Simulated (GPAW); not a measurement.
Records of electronic-structure calculations. Some values are withheld and marked by numbers in brackets.

```xyz
5
Lattice="2.813 0.000 0.000 -1.407 2.437 0.000 0.000 0.000 21.392" Properties=species:S:1:pos:R:3 subject="Screening of a field by Mo2NO2 MXene monolayer" method="GPAW, PAW setups; slab in vacuum (and 2 further levels or steps)" program="GPAW 26.7.0" settings_of_one_run="mode pw, cutoff 500 eV, PBE, k mesh (12, 12), fermi-dirac smearing, smearing width 0.05 eV, nbands 160, dipole on, probe 5.8 Å, vac 8 Å" cost="10 runs, 53 min in all on 1 thread of Arm Neoverse V1, shared host (the runs of this entry)" notes="This run has no spin polarisation, although Mo can carry a moment. The cell holds an odd number of electrons, so without spin polarisation it must come out metallic and without a moment, whatever its true state. The layer’s cell and atoms come from the relaxation; spin-orbit coupling and temperature are left out." work_function_upper_and_lower_face="6.997 and 6.989 eV" dipole_along_the_normal="-3.3e-4 e Å" induced_dipole_per_field="[1]" out_of_plane_polarisability_per_area_alpha_eps_0_a="6.48 Å"
O     0.000    1.624    8.000
Mo    1.407    0.812    9.232
N     0.000    0.000   10.696
Mo    0.000    1.624   12.160
O     1.407    0.812   13.392
```

Q: Give the missing entries.

[1] induced dipole per field (Mo2NO2 MXene monolayer): 0.245 e Å per V/Å. The field induces 0.245 e Å per V/Å, a polarisable thickness α/(ε0 A) of 6.48 Å beside 5.39 Å between the outermost nuclei. A perfect conductor would give the distance between its two image planes; a dielectric of thickness t gives t(1 - 1/ε).

[Logs are printed without paths, hosts, clocks, repeated set-up lines and the standing remarks that a program may print on its own settings, such as how far it seeks lower states.]

[Hosts, paths, dates, database ids (printed as entryN), source tags and the programs' standing remarks are cut or masked in the printed files.]
